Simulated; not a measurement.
**The stack of Ga2Se2 under honeycomb SnS, shifted by a third of the diagonal under a gate**

Wanted: Fermi level and gate voltage of the stack of Ga2Se2 under honeycomb SnS, shifted by a third of the diagonal as it is charged.

Main program and level: unnamed code; plane-wave DFT, PBE-D3(BJ), built-in PAW.

### Step 1. Starting point

The cell holds 6 atoms: 2 Se, 2 Ga, 1 S and 1 Sn. Cell: a = 3.786 Å, b = 3.786 Å, c = 49.179 Å, α = 90.0°, β = 90.0°, γ = 120.0°. Regions: layer 1: Ga2Se2, 4 atoms (2 Se and 2 Ga); layer 2: honeycomb SnS, 2 atoms (1 S and 1 Sn). Vacuum lies along c.

### Step 2. Relaxation

The starting cell is a guess, so the in-plane lattice and the atoms are relaxed first, with the slab cut off from its images along the normal.

input.yaml

```yaml
crystal:
  lattice:
    - [3.786, 0.0, 0.0]
    - [-1.893, 3.2787721787, 0.0]
    - [0.0, 0.0, 49.1791049762]
  atoms:
    - { symbol: Se, position: [0.3333333333, 0.6666666667, 0.4076934708] }
    - { symbol: Ga, position: [0.0, 0.0, 0.4293399097] }
    - { symbol: Ga, position: [0.0, 0.0, 0.4789544767] }
    - { symbol: Se, position: [0.3333333333, 0.6666666667, 0.5006009155] }
    - { symbol: S, position: [0.0, 0.0, 0.5626191243] }
    - { symbol: Sn, position: [0.6666666667, 0.3333333333, 0.5923065292] }
  periodic: [true, true, false]
kpoints:
  mp_grid: { grid: [12, 12, 1] }
hamiltonian:
  xc: pbe
  dispersion: d3bj
scf:
  occupations: { method: fermi_dirac, width: 0.05 }
  convergence: { dr2_threshold: 1.0e-09 }
relax:
  f_tol: 0.004
  max_steps: 90
  cell: {}
output:
  write_potential: true
  write_density: true
  volumetric_format: npy
```

The run is started by

```bash
> dft run input.yaml --threads 4 --pin off --max-ram 12288MiB --backend cpu --events-out ev --progress --plain --runs-dir out
```

Numbers of over 12 decimals in the logs are rounded to 6 here.

The program printed:

```text
Warning: relax.cell: scf.convergence.dr2_threshold = 1e-9 eV is looser than the 1.64829619134e-10 eV advised for a relaxation that steers and ends on the stress (1e-10 eV for each atom of the cell: 6, times the square of relax.cell.stress_2d_tol = 0.05 N/m over 19.1 Å (the atoms' height at the walk's start and 5 Å past either face), 2.621e-2 GPa, over a crystal's default 0.05). What an SCF threshold leaves in a stress goes as its square root, and in the free energy as the threshold itself, and one threshold admits the most on a small cell: [figures from the program's tests cut] Set scf.convergence.dr2_threshold to 1.64829619134e-10 eV or tighter. [rest of the remark cut]
Engine: dft, aarch64-unknown-linux-gnu
Pseudopotentials: kind: paw
Pseudopotential: Se, paw, valence charge 16, recommended cutoff 420 eV (normal), Se.paw
Pseudopotential: Ga, paw, valence charge 13, recommended cutoff 420 eV (normal), Ga.paw
Pseudopotential: S, paw, valence charge 6, recommended cutoff 420 eV (normal), S.paw
Pseudopotential: Sn, paw, valence charge 14, recommended cutoff 420 eV (normal), Sn.paw
Functional definition: PBE
  parameter kappa = 0.804
  parameter beta = 0.066725
  exchange = pbe_x(kappa = kappa, mu = beta*pi^2/3)
  correlation = pbe_c(beta = beta)
Crystal: 6 atoms, lattice volume = 610.481 Å³
Basis set: ecut = 420 eV, 11949 PW (Γ), exchange–correlation on 54×54×720 points (8 copies of the dense FFT grid, shifted against one another)
Bands: 47, of which v1, the nominal top of the filled ones, is band 39 counted from 1 (38 counted from 0)
Symmetry: 6 space group operations
Space group: P3m1 (ITA 156), of the structure as read, at distance tolerance 8.5e-5 Å
k-points: 19 of 144 (time reversal used)
Non-local potential: Se, projectors of the file, l = 0: 2, l = 1: 2, l = 2: 3, l = 3: 1
Non-local potential: Ga, projectors of the file, l = 0: 2, l = 1: 2, l = 2: 3, l = 3: 1
Non-local potential: S, projectors of the file, l = 0: 2, l = 1: 2, l = 2: 2
Non-local potential: Sn, projectors of the file, l = 0: 2, l = 1: 2, l = 2: 2, l = 3: 2
PAW form: soft (Blöchl's): semilocal exchange-correlation on the pseudo side does not see the compensation charge
PAW one-centre angular grid: Se, 590 points (default); XC on 64 Gauss nodes
PAW one-centre angular grid: Ga, 590 points (default); XC on 64 Gauss nodes
PAW one-centre angular grid: S, 110 points (default); XC on 64 Gauss nodes
PAW one-centre angular grid: Sn, 590 points (default); XC on 64 Gauss nodes
Initial density: superposition of atomic densities (neutral atoms: chi_scale 0, normalization atom), corrected by the library's trained network
Initial wavefunctions: pseudopotential atomic-orbital guess
Functional: x = pbe(κ = 0.804, μ = 0.219515), c = pbe(β = 0.066725)
SCF iter   1: F=—  HF=-25434.850149 eV  |F-HF|=—  |Δ(HF+E_count)|=         —  Δρ=1.37e-3  dr2=7.88e-2  ethr=1.77e-3  ⟨swp⟩=11.7  Hψ=4722  notcnv=0  defer=1
preconditioner: auto → Resta (q_TF=auto, 1.936 Å⁻¹)  ε∞=1.6  [insulator: Δε(μ)=1.406 eV  Ē_g=15.012 eV  σ=0.050 eV  W_gap=1.00  n_scr=60 (ndim 8)  ℏωp=11.4 eV  f_vac=0.735  D(μ)=0.00/eV (n_scr^D=0)  ε∞_Penn≈1.6  vacuum switching on, ρ_ref=1.6e-2 e/Å³]
SCF iter   2: F=—  HF=-25434.843064 eV  |F-HF|=—  |Δ(HF+E_count)|=   7.08e-3  Δρ=1.35e-3  dr2=8.84e-2  ethr=1.01e-4  ⟨swp⟩=4.1  Hψ=2000  notcnv=0  defer=40
SCF iter   3: F=—  HF=-25434.833201 eV  |F-HF|=—  |Δ(HF+E_count)|=   9.86e-3  Δρ=5.44e-4  dr2=1.59e-2  ethr=1.01e-4  ⟨swp⟩=3.4  Hψ=1143  notcnv=0  defer=40
SCF iter   4: F=—  HF=-25434.831847 eV  |F-HF|=—  |Δ(HF+E_count)|=   1.35e-3  Δρ=2.80e-4  dr2=1.79e-3  ethr=2.04e-5  ⟨swp⟩=2.4  Hψ=1175  notcnv=0  defer=43
SCF iter   5: F=—  HF=-25434.831866 eV  |F-HF|=—  |Δ(HF+E_count)|=   1.89e-5  Δρ=1.60e-4  dr2=7.64e-4  ethr=2.29e-6  ⟨swp⟩=2.7  Hψ=1172  notcnv=0  defer=43
SCF iter   6: F=—  HF=-25434.831861 eV  |F-HF|=—  |Δ(HF+E_count)|=   4.57e-6  Δρ=8.57e-5  dr2=5.76e-5  ethr=9.80e-7  ⟨swp⟩=2.3  Hψ=976  notcnv=0  defer=43
SCF iter   7: F=—  HF=-25434.831836 eV  |F-HF|=—  |Δ(HF+E_count)|=   2.56e-5  Δρ=4.27e-5  dr2=9.06e-6  ethr=7.39e-8  ⟨swp⟩=3.3  Hψ=1482  notcnv=0  defer=43
SCF iter   8: F=—  HF=-25434.831845 eV  |F-HF|=—  |Δ(HF+E_count)|=   9.71e-6  Δρ=1.44e-5  dr2=1.04e-6  ethr=1.16e-8  ⟨swp⟩=2.3  Hψ=1564  notcnv=0  defer=43
SCF iter   9: F=—  HF=-25434.831866 eV  |F-HF|=—  |Δ(HF+E_count)|=   2.07e-5  Δρ=4.51e-6  dr2=1.07e-7  ethr=1.33e-9  ⟨swp⟩=3.0  Hψ=1725  notcnv=0  defer=43
SCF iter  10: F=—  HF=-25434.831866 eV  |F-HF|=—  |Δ(HF+E_count)|=   8.53e-8  Δρ=1.74e-6  dr2=1.96e-8  ethr=1.37e-10  ⟨swp⟩=2.4  Hψ=1644  notcnv=0  defer=43
SCF iter  11: F=—  HF=-25434.831866 eV  |F-HF|=—  |Δ(HF+E_count)|=   1.09e-8  Δρ=6.69e-7  dr2=2.67e-9  ethr=2.51e-11  ⟨swp⟩=3.0  Hψ=1769  notcnv=0  defer=43
SCF iter  12: F=—  HF=-25434.831866 eV  |F-HF|=—  |Δ(HF+E_count)|=   5.22e-9  Δρ=3.32e-7  dr2=3.91e-9  ethr=1.28e-12  ⟨swp⟩=11.2  Hψ=6543  notcnv=0
SCF iter  13: F=-25434.831866 eV  HF=-25434.831866 eV  |F-HF|=1.14e-9  |Δ(HF+E_count)|=  7.93e-10  Δρ=1.11e-7  dr2=4.96e-10  ethr=1.28e-12  ⟨swp⟩=8.4  Hψ=5734  notcnv=0
SCF 1 converged in 13 iterations: F = -25434.831866 eV  dr2 = 4.96e-10
  greatest PAW one-centre occupation: 1.000 electrons in one spin orbital (limit 2), on the Se atom at site 3 (counted from 0), in its partial waves of l = 2
relax step   1: F+E_penalty+E_count = -25434.83186609 eV  Δ(F+E_penalty+E_count) = +0.000e0 eV  max|allowed force component| = 8.395e-1 eV/Å  Δτ_max = 0.0000 Å  P = +1.296 N/m  Ω = 610.481 Å³  fix = [c, alpha, beta]  reactions: c +0.000 N/m  (13 SCF iters, accepted)
Crystal: 6 atoms, lattice volume = 598.395 Å³
Basis set: ecut = 420 eV, 11733 PW (Γ), exchange–correlation on 54×54×720 points (8 copies of the dense FFT grid, shifted against one another)
Initial density: handed on by an earlier stage of this run
Initial wavefunctions: those handed on with the density
iter 1 solved again at ethr=9.64e-5 eV; its pass at ethr=3.10e-3 eV (dr2=7.52e-2 eV) is discarded
SCF iter   1: F=—  HF=-25434.927065 eV  |F-HF|=—  |Δ(HF+E_count)|=         —  Δρ=2.89e-3  dr2=7.55e-2  ethr=9.64e-5  ⟨swp⟩=2.7  Hψ=5148  notcnv=0
preconditioner: auto → Resta (q_TF=auto, 1.943 Å⁻¹)  ε∞=1.6  [insulator: Δε(μ)=1.243 eV  Ē_g=14.899 eV  σ=0.050 eV  W_gap=1.00  n_scr=48 (ndim 8)  ℏωp=11.6 eV  f_vac=0.733  D(μ)=0.00/eV (n_scr^D=0)  ε∞_Penn≈1.6  vacuum switching on, ρ_ref=1.6e-2 e/Å³]
SCF iter   2: F=—  HF=-25434.914992 eV  |F-HF|=—  |Δ(HF+E_count)|=   1.21e-2  Δρ=1.49e-3  dr2=3.64e-2  ethr=9.64e-5  ⟨swp⟩=3.8  Hψ=1686  notcnv=0  defer=4
[...]
SCF iter   8: F=—  HF=-25434.924002 eV  |F-HF|=—  |Δ(HF+E_count)|=   1.98e-6  Δρ=1.29e-5  dr2=6.18e-7  ethr=1.66e-8  ⟨swp⟩=2.5  Hψ=1112  notcnv=0  defer=34
SCF iter   9: F=—  HF=-25434.924022 eV  |F-HF|=—  |Δ(HF+E_count)|=   1.96e-5  Δρ=3.46e-6  dr2=6.45e-8  ethr=7.92e-10  ⟨swp⟩=3.0  Hψ=1665  notcnv=0  defer=34
SCF iter  10: F=—  HF=-25434.924022 eV  |F-HF|=—  |Δ(HF+E_count)|=   6.26e-8  Δρ=1.15e-6  dr2=6.22e-9  ethr=8.27e-11  ⟨swp⟩=3.1  Hψ=1512  notcnv=0  defer=34
SCF iter  11: F=-25434.924022 eV  HF=-25434.924022 eV  |F-HF|=6.62e-10  |Δ(HF+E_count)|=   8.88e-9  Δρ=4.26e-7  dr2=8.55e-10  ethr=1.28e-12  ⟨swp⟩=8.7  Hψ=7080  notcnv=0
SCF 3 converged in 11 iterations: F = -25434.924022 eV  dr2 = 8.55e-10
relax step   3: F+E_penalty+E_count = -25434.92402187 eV  Δ(F+E_penalty+E_count) = -1.461e-2 eV  max|allowed force component| = 5.640e-2 eV/Å  Δτ_max = 0.1949 Å  P = -0.111 N/m  Ω = 602.400 Å³  energy of the carried Pulay correction = +3.723e-4 eV  fix = [c, alpha, beta]  reactions: c -0.000 N/m  (11 SCF iters, accepted)
[...]
relax step   4: F+E_penalty+E_count = -25434.92649605 eV  Δ(F+E_penalty+E_count) = -2.474e-3 eV  max|allowed force component| = 3.330e-2 eV/Å  Δτ_max = 0.0789 Å  P = +0.003 N/m  Ω = 602.616 Å³  energy of the carried Pulay correction = +3.622e-4 eV  fix = [c, alpha, beta]  reactions: c +0.000 N/m  (11 SCF iters, accepted)
[...]
relax step   5: F+E_penalty+E_count = -25434.92668774 eV  Δ(F+E_penalty+E_count) = -1.917e-4 eV  max|allowed force component| = 5.302e-3 eV/Å  Δτ_max = 0.0145 Å  P = +0.008 N/m  Ω = 602.237 Å³  energy of the carried Pulay correction = +3.798e-4 eV  fix = [c, alpha, beta]  reactions: c +0.000 N/m  (9 SCF iters, accepted)
[...]
relax step   6: F+E_penalty+E_count = -25434.92669450 eV  Δ(F+E_penalty+E_count) = -6.762e-6 eV  max|allowed force component| = 1.982e-3 eV/Å  Δτ_max = 0.0041 Å  P = +0.002 N/m  Ω = 602.298 Å³  energy of the carried Pulay correction = +3.770e-4 eV  fix = [c, alpha, beta]  reactions: c +0.000 N/m  (8 SCF iters, accepted)
Initial wavefunctions: pseudopotential atomic-orbital guess (no wavefunctions were taken with the density)
iter 1 solved again at ethr=8.63e-7 eV; its pass at ethr=3.10e-3 eV (dr2=6.73e-4 eV) is discarded
SCF iter   1: F=—  HF=-25434.926301 eV  |F-HF|=—  |Δ(HF+E_count)|=         —  Δρ=6.33e-6  dr2=7.11e-8  ethr=8.63e-7  ⟨swp⟩=4.8  Hψ=7822  notcnv=0
eigensolver tolerance schedule: the retry pair's looser diagonalisation over-reported the residual by 9466.09 of it (diagonalisation noise at an unbounded share of the residual, at the tolerance the schedule requests for it); recorded, not acted on — ethr = c·dr2/N_el stays at c = 1.0e-1
SCF iter   2: F=—  HF=-25434.926327 eV  |F-HF|=—  |Δ(HF+E_count)|=   2.54e-5  Δρ=5.50e-6  dr2=8.32e-8  ethr=9.11e-11  ⟨swp⟩=5.6  Hψ=3317  notcnv=0
SCF iter   3: F=—  HF=-25434.926327 eV  |F-HF|=—  |Δ(HF+E_count)|=   1.65e-8  Δρ=1.81e-6  dr2=3.06e-8  ethr=9.11e-11  ⟨swp⟩=2.0  Hψ=1349  notcnv=0
SCF iter   4: F=—  HF=-25434.926327 eV  |F-HF|=—  |Δ(HF+E_count)|=   9.62e-9  Δρ=1.21e-6  dr2=7.18e-8  ethr=3.92e-11  ⟨swp⟩=3.0  Hψ=1610  notcnv=0
SCF iter   5: F=—  HF=-25434.926327 eV  |F-HF|=—  |Δ(HF+E_count)|=   8.91e-9  Δρ=2.92e-7  dr2=1.08e-9  ethr=3.92e-11  ⟨swp⟩=2.1  Hψ=1116  notcnv=0
SCF iter   6: F=-25434.926327 eV  HF=-25434.926327 eV  |F-HF|=1.38e-10  |Δ(HF+E_count)|=  1.38e-10  Δρ=1.39e-7  dr2=1.19e-10  ethr=1.28e-12  ⟨swp⟩=15.0  Hψ=6636  notcnv=0
SCF 7 converged in 6 iterations: F = -25434.926327 eV  dr2 = 1.19e-10
relax step   7: F+E_penalty+E_count = -25434.92632680 eV  Δ(F+E_penalty+E_count) = +3.677e-4 eV  max|allowed force component| = 2.014e-3 eV/Å  Δτ_max = 0.0000 Å  P = +0.002 N/m  Ω = 602.298 Å³  fix = [c, alpha, beta]  reactions: c +0.000 N/m  stress off target by 2.14e-3 N/m on what of the cell is left free  SCF on the basis re-selected at this cell (its energy is not comparable with the rows above)  (6 SCF iters)
basis re-selected at this cell: Δ(F+E_penalty+E_count) = +3.677e-4 eV, ΔP = -0.000 N/m vs the last step (what re-selecting the basis moved, of the pressure what is left beyond the Pulay correction that the steps carried, after the strain that the cell walked since its last selection, with what the two solves' SCF thresholds leave and, on support functions, any second-order correction that the steps lacked; it is no m [...]
WARN: The output density's exchange-correlation potential varies sharply where the density is thin. Do not read a vacuum level from v_tot or v_xc, or from such a field of the output density. On a cell that repeats whose density bears no net charge and no dipole along the vacuum's axis use v_es (v_loc + v_h of the components); under efield.dipole_correction with no amplitude use v_es + v_field, which holds any externa [...]
SCF converged after 6 iterations
Free energy (F): -25434.926327 eV
Harris-Foulkes:  -25434.926327 eV  (|F-HF|=1.38e-10)
Internal energy: -25434.926326 eV  (E = F + TS)
E sigma→0 (E₀):  -25434.926327 eV
Entropy (-TS):   -0.000000 eV (-0.000 meV/atom)
Fermi energy:    -4.444178 eV
--- Per-component energies (eV) ---
  E_band       = -1984.313426
  E_kinetic    = 759.116734
  E_local      = -391776.895573  (includes V_loc(G=0)·N_el)
  E_nonlocal   = -346.004802
  E_hartree    = 195307.664538
  E_xc         = -825.411526
  E_vxc        = -494.237871  (∫ρ·V_xc dr)
  E_paw        = -12534.961155  (= ΣΔE_a)
  E_vpaw       = -741.617998  (= ΣTr[D̂ρ^β])
  E_aug_tail   = -0.001397  (compensation charges beyond the density's cutoff)
  E_ewald      = 183983.042588
  E_disp       = -1.475734  (pairwise vdW)
  E_smearing   = -0.000000  (= −TS)
  E_closure    = -0.000000  (closes the sum)
  Σ components = -25434.926327   (vs F -25434.926327, Δ=0.00e0)
--- Forces (eV/Å), atoms counted from 1 ---
  atom   1  Se     0.00000000    -0.00000000    -0.00001584
  atom   2  Ga     0.00000000     0.00000000     0.00193014
  atom   3  Ga     0.00000000     0.00000000    -0.00201351
  atom   4  Se     0.00000000    -0.00000000     0.00027610
  atom   5  S     -0.00000000    -0.00000000    -0.00068091
  atom   6  Sn     0.00000000     0.00000000     0.00050496
  max |Σ_I F_I| component: 9.40e-7 eV/Å
--- 2D stress c σ (N/m, compression-positive) ---
        0.002142      -0.000000      -0.000000
       -0.000000       0.002142      -0.000000
       -0.000000      -0.000000       0.000000
  P = ½ c Tr σ = 0.0021 N/m
--- Band table (eV; the first three rows and the last of 19) ---
  k-point 0: bands = [... 35 lower, -5.8132, -5.6849, -5.6849, -5.1451, -3.4115, -2.9508, -2.2305, -0.8438, ... 4 higher]
  k-point 1: bands = [... 35 lower, -6.0285, -5.9320, -5.7899, -5.1053, -3.0420, -2.5945, -1.7943, -1.0089, ... 4 higher]
  k-point 2: bands = [... 35 lower, -6.2247, -6.0757, -6.0521, -5.1719, -2.7020, -2.1195, -1.8712, -1.4658, ... 4 higher]
  k-point 18: bands = [... 35 lower, -7.4017, -6.7978, -6.7157, -6.4586, -3.5235, -2.7316, -2.1675, -1.5902, ... 4 higher]
  the weakly bound empty levels are not read free of the cell's end (no_gap_told)
--- Relaxed structure (6 steps of the walk, 6 accepted, 1 SCFs on fresh bases) ---
  F+E_penalty+E_count = -25434.92632680 eV   max|allowed force component| = 2.014e-3 eV/Å   (the final SCF, on the basis selected at the relaxed cell)
  cell:  # Å, volume = 602.2976 Å³
    - [3.760538, 0.0, 0]
    - [-1.880269, 3.256721, 0]
    - [0, 0, 49.1791049762]
  atoms:
    - { symbol: Se, position: [0.333333, 0.666667, 0.404530] }
    - { symbol: Ga, position: [-1.2335811384544452e-17, -1.850371707924006e-17, 0.428637] }
    - { symbol: Ga, position: [-1.2335811384544452e-17, -1.850371707924006e-17, 0.478347] }
    - { symbol: Se, position: [0.333333, 0.666667, 0.502392] }
    - { symbol: S, position: [-1.2335811384544452e-17, -1.850371707924006e-17, 0.564039] }
    - { symbol: Sn, position: [0.666667, 0.333333, 0.593569] }
```

Run time: 1.7 min. Hardware: 4 threads of Arm Neoverse V2, shared host; peak memory 1.3 GiB.

Relaxation path:

| step | energy less that of the first step (eV) | largest force component (eV/Å) | volume (Å³) |
| --- | --- | --- | --- |
| 1 | 0.0000 | 0.8395 | 610.48 |
| 2 | -0.0775 | 0.3110 | 598.39 |
| 3 | -0.0922 | 0.0564 | 602.40 |
| 4 | -0.0946 | 0.0333 | 602.62 |
| 5 | -0.0948 | 0.0053 | 602.24 |
| 6 | -0.0948 | 0.0020 | 602.30 |
| 7* | -0.0945 | 0.0020 | 602.30 |

Relaxation steps marked * repeat the geometry before them on a plane-wave basis chosen anew for their cell, so energy and pressure can jump there.

The run keeps the 6 symmetry operations that it works with, so distortions that break them were not tested.

| cell as run | before | after | change |
| --- | --- | --- | --- |
| a (Å) | 3.786 | 3.761 | -0.7 % |
| b (Å) | 3.786 | 3.761 | -0.7 % |

The atoms that moved most (Å, along periodic axes as changes of fractional coordinates times the final cell, across vacuum about the mean position):

| atom | dx | dy | dz | length |
| --- | --- | --- | --- | --- |
| Se1 | 0.000 | 0.000 | -0.156 | 0.156 |
| Se4 | 0.000 | 0.000 | 0.088 | 0.088 |
| S5 | 0.000 | 0.000 | 0.070 | 0.070 |
| Sn6 | 0.000 | 0.000 | 0.062 | 0.062 |
| Ga2 | 0.000 | 0.000 | -0.035 | 0.035 |
| Ga3 | 0.000 | 0.000 | -0.030 | 0.030 |

Final coordinates:

```xyz
6
Lattice="3.7605 0.0000 0.0000 -1.8803 3.2567 0.0000 0.0000 0.0000 49.1791" Properties=species:S:1:pos:R:3
Se    0.0000    2.1711   19.8944
Ga    0.0000    0.0000   21.0800
Ga    0.0000    0.0000   23.5247
Se    0.0000    2.1711   24.7072
S     0.0000    0.0000   27.7389
Sn    1.8803    1.0856   29.1912
```

The lattice constant a goes from 3.786 to 3.761 Å.

(Continued in part 2 of 4.)

[Logs are printed without paths, hosts, clocks, repeated set-up lines and the standing remarks that a program may print on its own settings, such as how far it seeks lower states.]

[Hosts, paths, dates, database ids (printed as entryN), source tags and the programs' standing remarks are cut or masked in the printed files.]

[Maps of the electrostatic potential energy from the program leave out the sawtooth potential of an applied field or a dipole correction, so their vacuum need not be flat; planar profiles and work functions include it.]
